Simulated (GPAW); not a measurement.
**Work function of 2H-CrOS monolayer at several levels**

Aim: the work function of both faces of 2H-CrOS monolayer, and its spread over functionals and bases.

Calculated with GPAW 26.7.0; GPAW, PAW setups; layer in a repeated cell with vacuum, relaxation of atoms and in-plane cell, in the first sound run; inputs show where later runs differ.

Report form: the programs' logs are mostly left out.

**1. The starting structure**

The cell holds 3 atoms: 1 S, 1 Cr and 1 O. Its edges and angles: a = 2.842 Å, b = 2.842 Å, c = 20.660 Å, α = 90.0°, β = 90.0°, γ = 120.0°. Vacuum lies along c.

**2. Relaxation**

Forces are removed first; all later runs use this geometry.

Contents of run.py:

```python
import json
import numpy as np
from ase import Atoms
from ase.filters import FrechetCellFilter
from ase.optimize import BFGS
from gpaw import GPAW, PW

slab = Atoms(
    ['S', 'Cr', 'O'],
    positions=[
        [-0.00000, 1.64070, 9.00000],
        [0.00000, 0.00000, 10.64169],
        [-0.00000, 1.64070, 11.65995]],
    cell=[[2.84178, 0.0, 0.0], [-1.42089, 2.46106, 0.0], [0.0, 0.0, 20.6599]],
    pbc=[True, True, True])

slab.calc = GPAW(mode=PW(600), xc='PBE', kpts={'size': (12, 12, 1), 'gamma': True},
                 occupations={'name': 'fermi-dirac', 'width': 0.05}, nbands='160%',
                 convergence={'density': 1e-05}, maxiter=200,
                 symmetry={'tolerance': 1e-3}, txt='slab.txt')
result = {}
# The in-plane cell is free; stress needs a cell that repeats along all three vectors
path = []
opt = BFGS(FrechetCellFilter(slab, mask=[1, 1, 0, 0, 0, 1]), maxstep=0.2)
opt.attach(lambda: path.append((slab.get_potential_energy(), slab.positions.tolist(), slab.get_forces().tolist())))
result['relaxed'] = bool(opt.run(fmax=0.02, steps=45))
result['path'] = path
result['cell'] = slab.cell.tolist()
print('in-plane lattice', slab.cell.cellpar().round(4)[[0, 1, 5]])
energy = slab.get_potential_energy()
fermi = slab.calc.get_fermi_level()
v = slab.calc.get_electrostatic_potential().mean((0, 1)) - fermi
n = slab.calc.get_pseudo_density().mean((0, 1))
L = slab.cell[2, 2]
z = np.arange(len(v)) * L / len(v)
low, high = slab.positions[:, 2].min(), slab.positions[:, 2].max()
below, above = np.interp([low - 6.8, high + 6.8], z, v)
slopes = [np.interp(x, z, np.gradient(v, z)) for x in (low - 6.8, high + 6.8)]
eps = np.array([[slab.calc.get_eigenvalues(k, s) for k in range(len(slab.calc.get_ibz_k_points()))]
                for s in range(slab.calc.get_number_of_spins())]) - fermi
top, bottom = eps[eps < 0].max(), eps[eps > 0].min()
dipole = slab.get_dipole_moment()[2]
print(f'energy {energy:.4f} eV, Fermi level {fermi:.4f} eV, dipole {dipole:.5f} e A')
print(f'potential 6.8 A off the faces, from the Fermi level: lower {below:.4f} eV, upper {above:.4f} eV')
print(f'slope of the potential there: lower {slopes[0]:.5f}, upper {slopes[1]:.5f} eV/A')
print(f'nearest levels on the mesh: {top:.4f} and {bottom:.4f} eV')
print('magnetic moment', round(slab.get_magnetic_moment(), 3))
result.update(energy=energy, fermi=fermi, dipole=dipole, below=below, above=above, slopes=slopes, edges=[top, bottom],
              z=z.tolist(), v=v.tolist(), n=n.tolist(), positions=slab.positions.tolist(),
              forces=slab.get_forces(apply_constraint=False).tolist(), moments=slab.get_magnetic_moments().tolist())
json.dump(result, open('result.json', 'w'))
```

On the command line:

```console
OMP_NUM_THREADS=1 OPENBLAS_NUM_THREADS=1 python run.py
```

It took 3.7 min on 1 thread of Intel Xeon Platinum 8375C at 2.90GHz (Ice Lake), shared host; peak memory 0.36 GiB.

This run has no spin polarisation, although Cr can carry a moment.

This step gave:

```yaml
dipole_along_the_normal: -0.1228 e·Å
levels_nearest_the_fermi_level_on_the_mesh: -0.1300, 0.1582 eV from the Fermi level
```

Table of electrostatic potential energy of an electron (without an applied field's), less the Fermi level, planar mean by z:

| z (Å) | electrostatic potential energy of an electron (without an applied field's), less the Fermi level, planar mean (eV) |
| --- | --- |
| 0.0 | 5.77 |
| 0.5 | 5.69 |
| 1.0 | 5.62 |
| 1.5 | 5.54 |
| 2.0 | 5.46 |
| 2.5 | 5.38 |
| 3.0 | 5.30 |
| 3.5 | 5.23 |
| 4.0 | 5.15 |
| 4.5 | 5.07 |
| 5.0 | 4.99 |
| 5.5 | 4.91 |
| 6.0 | 4.83 |
| 6.5 | 4.74 |
| 7.0 | 4.58 |
| 7.5 | 4.10 |
| 8.0 | 2.04 |
| 8.5 | -7.11 |
| 9.0 | -25.7 |
| 9.5 | -10.9 |
| 10.0 | -8.08 |
| 10.5 | -19.1 |
| 11.0 | -12.1 |
| 11.5 | -10.7 |
| 12.0 | -2.17 |
| 12.5 | 5.69 |
| 13.0 | 6.76 |
| 13.5 | 6.85 |
| 14.0 | 6.80 |
| 14.5 | 6.73 |
| 15.0 | 6.65 |
| 15.5 | 6.58 |
| 16.0 | 6.50 |
| 16.5 | 6.42 |
| 17.0 | 6.34 |
| 17.5 | 6.26 |
| 18.0 | 6.19 |
| 18.5 | 6.11 |
| 19.0 | 6.03 |
| 19.5 | 5.95 |
| 20.0 | 5.88 |
| 20.5 | 5.80 |

The pseudo valence density, planar mean oscillates, so the rows of the table below give means over windows of 1 Å about each position, cut where the curve ends. Its maxima inside the range that stand out by 2 % of the span (Å: e/Å³): 8.8: 0.509, 9.5: 0.599, 10.7: 0.681, 11.7: 1.05. Its minima: 9.0: 0.469, 10.0: 0.476, 11.0: 0.594.

Pseudo valence density, planar mean against z; means over each step:

| z (Å) | pseudo valence density, planar mean (e/Å³) |
| --- | --- |
| 5 | 1.5e-5 |
| 6 | 3.6e-4 |
| 7 | 0.00900 |
| 8 | 0.175 |
| 9 | 0.518 |
| 10 | 0.535 |
| 11 | 0.702 |
| 12 | 0.640 |
| 13 | 0.0307 |
| 14 | 6.9e-4 |
| 15 | 2.1e-5 |

The relaxation lowered the energy of the cell by 0.0627 eV (energies extrapolated to zero smearing; the optimiser's log prints free energies). The largest force left on a free atom is 0.011 eV/Å.

**3. Plane waves, PBE**

The work function is the vacuum plateau of the electrostatic potential less the Fermi level; a dipole layer lets the two faces have plateaus of their own.

This step: GPAW, PAW setups; slab in vacuum (GPAW 26.7.0).

Edit run.py of step 2 so:

```diff
@@ -3,4 +3,2 @@
 from ase import Atoms
-from ase.filters import FrechetCellFilter
-from ase.optimize import BFGS
 from gpaw import GPAW, PW
@@ -10,21 +8,14 @@
     positions=[
-        [-0.00000, 1.64070, 9.00000],
-        [0.00000, 0.00000, 10.64169],
-        [-0.00000, 1.64070, 11.65995]],
-    cell=[[2.84178, 0.0, 0.0], [-1.42089, 2.46106, 0.0], [0.0, 0.0, 20.6599]],
-    pbc=[True, True, True])
+        [0.00000, 1.62901, 9.00000],
+        [-0.00000, -0.00000, 10.56753],
+        [0.00000, 1.62901, 11.65152]],
+    cell=[[2.82154, 0.0, 0.0], [-1.41077, 2.44353, 0.0], [0.0, 0.0, 20.6515]],
+    pbc=[True, True, False])
 
-slab.calc = GPAW(mode=PW(600), xc='PBE', kpts={'size': (12, 12, 1), 'gamma': True},
+slab.calc = GPAW(mode=PW(500), xc='PBE', kpts={'size': (12, 12, 1), 'gamma': True},
                  occupations={'name': 'fermi-dirac', 'width': 0.05}, nbands='160%',
                  convergence={'density': 1e-05}, maxiter=200,
+                 poissonsolver={'dipolelayer': 'xy'},
                  symmetry={'tolerance': 1e-3}, txt='slab.txt')
 result = {}
-# The in-plane cell is free; stress needs a cell that repeats along all three vectors
-path = []
-opt = BFGS(FrechetCellFilter(slab, mask=[1, 1, 0, 0, 0, 1]), maxstep=0.2)
-opt.attach(lambda: path.append((slab.get_potential_energy(), slab.positions.tolist(), slab.get_forces().tolist())))
-result['relaxed'] = bool(opt.run(fmax=0.02, steps=45))
-result['path'] = path
-result['cell'] = slab.cell.tolist()
-print('in-plane lattice', slab.cell.cellpar().round(4)[[0, 1, 5]])
 energy = slab.get_potential_energy()
```

It took 17 s on 1 thread; peak memory 0.19 GiB.

This step gave:

```
dipole along the normal                    : -0.09706 e·Å
levels nearest the Fermi level on the mesh : -0.1246, 0.1525 eV from the Fermi level
upper work function                        : 7.073 eV
lower work function                        : 4.529 eV
```

The electrostatic potential energy of an electron (without an applied field's), less the Fermi level, planar mean by z:

z (Å), electrostatic potential energy of an electron (without an applied field's), less the Fermi level, planar mean (eV) and a bar from the least value:
```
      0.0        5.8 #############################
      0.5        4.5 ############################
      1.0        4.5 ############################
      1.5        4.5 ############################
      2.0        4.5 ############################
      2.5        4.5 ############################
      3.0        4.5 ############################
      3.5        4.5 ############################
      4.0        4.5 ############################
      4.5        4.5 ############################
      5.0        4.5 ############################
      5.5        4.5 ############################
      6.0        4.5 ############################
      6.5        4.5 ############################
      7.0        4.4 ############################
      7.5        4.0 ###########################
      8.0        1.7 #########################
      8.5       -8.1 ################
      9.0      -26.0 
      9.5      -10.1 ##############
     10.0       -8.6 ################
     10.5      -19.3 ######
     11.0      -11.5 #############
     11.5      -11.2 #############
     12.0       -1.3 ######################
     12.5        5.9 #############################
     13.0        6.9 ##############################
     13.5        7.0 ##############################
     14.0        7.1 ##############################
     14.5        7.1 ##############################
     15.0        7.1 ##############################
     15.5        7.1 ##############################
     16.0        7.1 ##############################
     16.5        7.1 ##############################
     17.0        7.1 ##############################
     17.5        7.1 ##############################
     18.0        7.1 ##############################
     18.5        7.1 ##############################
     19.0        7.1 ##############################
     19.5        7.1 ##############################
     20.0        7.1 ##############################
     20.5        6.4 #############################
```

The pseudo valence density, planar mean by z:

| z (Å) | pseudo valence density, planar mean (e/Å³) |
| --- | --- |
| 0.00 | 0 |
| 0.57 | 0 |
| 1.15 | 0 |
| 1.72 | 0 |
| 2.29 | 0 |
| 2.68 | 0 |
| 3.25 | 0 |
| 3.82 | 0 |
| 4.40 | 2.3e-6 |
| 4.97 | 1.2e-5 |
| 5.55 | 6.7e-5 |
| 6.12 | 3.9e-4 |
| 6.69 | 0.00238 |
| 7.27 | 0.0149 |
| 7.65 | 0.0510 |
| 8.22 | 0.270 |
| 8.80 | 0.499 |
| 9.37 | 0.607 |
| 9.94 | 0.477 |
| 10.52 | 0.676 |
| 11.09 | 0.628 |
| 11.66 | 1.05 |
| 12.24 | 0.282 |
| 12.81 | 0.0285 |
| 13.19 | 0.00654 |
| 13.77 | 7.7e-4 |
| 14.34 | 9.9e-5 |
| 14.91 | 1.5e-5 |
| 15.49 | 2.5e-6 |
| 16.06 | 1.2e-6 |
| 16.64 | 0 |
| 17.21 | 0 |
| 17.78 | 0 |
| 18.17 | 0 |
| 18.74 | 0 |
| 19.31 | 0 |
| 19.89 | 0 |
| 20.46 | 0 |

The potential is flat to 0.001 eV/Å where it is read, so the vacuum is wide enough.

**4. Self-consistent run: xc = "LDA"**

The same geometry under LDA, to see how far the functional moves the levels against the vacuum.

Edit run.py of step 3 so:

```diff
@@ -14,3 +14,3 @@
 
-slab.calc = GPAW(mode=PW(500), xc='PBE', kpts={'size': (12, 12, 1), 'gamma': True},
+slab.calc = GPAW(mode=PW(500), xc='LDA', kpts={'size': (12, 12, 1), 'gamma': True},
                  occupations={'name': 'fermi-dirac', 'width': 0.05}, nbands='160%',
```

Wall time 20 s (1 thread); peak memory 0.19 GiB.

This step gave:

| Quantity | Value |
| --- | --- |
| dipole along the normal | -0.1008 e·Å |
| levels nearest the Fermi level on the mesh | -0.1194, 0.1483 eV from the Fermi level |
| upper work function | 7.415 eV |
| lower work function | 4.772 eV |

Table of electrostatic potential energy of an electron (without an applied field's), less the Fermi level, planar mean by z:

| z (Å) | electrostatic potential energy of an electron (without an applied field's), less the Fermi level, planar mean (eV) |
| --- | --- |
| 0 | 6.09 |
| 1 | 4.77 |
| 2 | 4.77 |
| 3 | 4.77 |
| 4 | 4.77 |
| 5 | 4.77 |
| 6 | 4.76 |
| 7 | 4.65 |
| 8 | 1.92 |
| 9 | -25.8 |
| 10 | -8.31 |
| 11 | -11.1 |
| 12 | -1.00 |
| 13 | 7.24 |
| 14 | 7.41 |
| 15 | 7.41 |
| 16 | 7.41 |
| 17 | 7.42 |
| 18 | 7.42 |
| 19 | 7.42 |
| 20 | 7.42 |

The pseudo valence density, planar mean oscillates, so the rows of the table below give means over windows of 1 Å about each position, cut where the curve ends. Its maxima inside the range that stand out by 2 % of the span (Å: e/Å³): 8.8: 0.500, 9.4: 0.605, 10.5: 0.675, 11.7: 1.05. Its minima: 9.0: 0.473, 9.9: 0.478, 10.9: 0.598.

Table of pseudo valence density, planar mean by z; means over each step:

| z (Å) | pseudo valence density, planar mean (e/Å³) |
| --- | --- |
| 5 | 1.8e-5 |
| 6 | 4.1e-4 |
| 7 | 0.0104 |
| 8 | 0.187 |
| 9 | 0.521 |
| 10 | 0.538 |
| 11 | 0.711 |
| 12 | 0.614 |
| 13 | 0.0279 |
| 14 | 5.9e-4 |
| 15 | 1.7e-5 |

Force by atom:

| atom | x (eV/Å) | y (eV/Å) | z (eV/Å) | size |
| --- | --- | --- | --- | --- |
| S1 | 0.00 | 0.00 | 0.78 | 0.78 |
| Cr2 | 0.00 | 0.00 | 0.24 | 0.24 |
| O3 | 0.00 | 0.00 | -1.00 | 1.00 |

The upper face's work function is 7.415 eV, against 7.073 eV in the first plane-wave PBE run at this geometry.

**5. OptPBE vdW: xc = "optPBE-vdW"**

The same geometry under optPBE-vdW, to see how far the functional moves the levels against the vacuum (the van der Waals functionals take revPBE setups).

Edit run.py of step 4 so:

```diff
@@ -14,3 +14,3 @@
 
-slab.calc = GPAW(mode=PW(500), xc='LDA', kpts={'size': (12, 12, 1), 'gamma': True},
+slab.calc = GPAW(mode=PW(500), xc='optPBE-vdW', kpts={'size': (12, 12, 1), 'gamma': True},
                  occupations={'name': 'fermi-dirac', 'width': 0.05}, nbands='160%',
```

Run time: 24 s. Hardware: 1 thread; peak memory 0.32 GiB.

Numbers from this step:

* dipole along the normal: -0.09958 e·Å
* levels nearest the Fermi level on the mesh: -0.1258, 0.1498 eV from the Fermi level
* upper work function: 7.394 eV
* lower work function: 4.783 eV

The upper face's work function is 7.394 eV, against 7.073 eV in the first plane-wave PBE run at this geometry.

**6. Self-consistent run: xc = "RPBE"**

The same geometry under RPBE, to see how far the functional moves the levels against the vacuum.

Edit run.py of step 5 so:

```diff
@@ -14,3 +14,3 @@
 
-slab.calc = GPAW(mode=PW(500), xc='optPBE-vdW', kpts={'size': (12, 12, 1), 'gamma': True},
+slab.calc = GPAW(mode=PW(500), xc='RPBE', kpts={'size': (12, 12, 1), 'gamma': True},
                  occupations={'name': 'fermi-dirac', 'width': 0.05}, nbands='160%',
```

The job ended after 16 s (1 thread; peak memory 0.19 GiB).

Numbers from this step:

```
dipole along the normal                    : -0.09563 e·Å
levels nearest the Fermi level on the mesh : -0.1270, 0.1549 eV from the Fermi level
upper work function                        : 6.937 eV
lower work function                        : 4.430 eV
```

The electrostatic potential energy of an electron (without an applied field's), less the Fermi level, planar mean by z:

z (Å), electrostatic potential energy of an electron (without an applied field's), less the Fermi level, planar mean (eV) and a bar from the least value:
```
      0.0        5.7 #############################
      0.5        4.4 ############################
      1.0        4.4 ############################
      1.5        4.4 ############################
      2.0        4.4 ############################
      2.5        4.4 ############################
      3.0        4.4 ############################
      3.5        4.4 ############################
      4.0        4.4 ############################
      4.5        4.4 ############################
      5.0        4.4 ############################
      5.5        4.4 ############################
      6.0        4.4 ############################
      6.5        4.4 ############################
      7.0        4.3 ############################
      7.5        3.9 ###########################
      8.0        1.7 #########################
      8.5       -8.1 ################
      9.0      -26.1 
      9.5      -10.2 ##############
     10.0       -8.7 ################
     10.5      -19.4 ######
     11.0      -11.5 #############
     11.5      -11.3 #############
     12.0       -1.4 ######################
     12.5        5.7 #############################
     13.0        6.7 ##############################
     13.5        6.9 ##############################
     14.0        6.9 ##############################
     14.5        6.9 ##############################
     15.0        6.9 ##############################
     15.5        6.9 ##############################
     16.0        6.9 ##############################
     16.5        6.9 ##############################
     17.0        6.9 ##############################
     17.5        6.9 ##############################
     18.0        6.9 ##############################
     18.5        6.9 ##############################
     19.0        6.9 ##############################
     19.5        6.9 ##############################
     20.0        6.9 ##############################
     20.5        6.2 #############################
```

The upper face's work function is 6.937 eV, against 7.073 eV in the first plane-wave PBE run at this geometry.

**7. Self-consistent run: xc = "vdW-DF2"**

The same geometry under vdW-DF2, to see how far the functional moves the levels against the vacuum (the van der Waals functionals take revPBE setups).

Edit run.py of step 6 so:

```diff
@@ -14,3 +14,3 @@
 
-slab.calc = GPAW(mode=PW(500), xc='RPBE', kpts={'size': (12, 12, 1), 'gamma': True},
+slab.calc = GPAW(mode=PW(500), xc='vdW-DF2', kpts={'size': (12, 12, 1), 'gamma': True},
                  occupations={'name': 'fermi-dirac', 'width': 0.05}, nbands='160%',
```

Elapsed: 23 s, on 1 thread; peak memory 0.32 GiB.

Numbers from this step:

```yaml
dipole_along_the_normal: -0.1049 e·Å
levels_nearest_the_fermi_level_on_the_mesh: -0.1240, 0.1441 eV from the Fermi level
upper_work_function: 7.703 eV
lower_work_function: 4.953 eV
```

The upper face's work function is 7.703 eV, against 7.073 eV in the first plane-wave PBE run at this geometry.

(Continued in part 2 of 2.)

[Logs are printed without paths, hosts, clocks, repeated set-up lines and the standing remarks that a program may print on its own settings, such as how far it seeks lower states.]

[Hosts, paths, dates, database ids (printed as entryN), source tags and the programs' standing remarks are cut or masked in the printed files.]
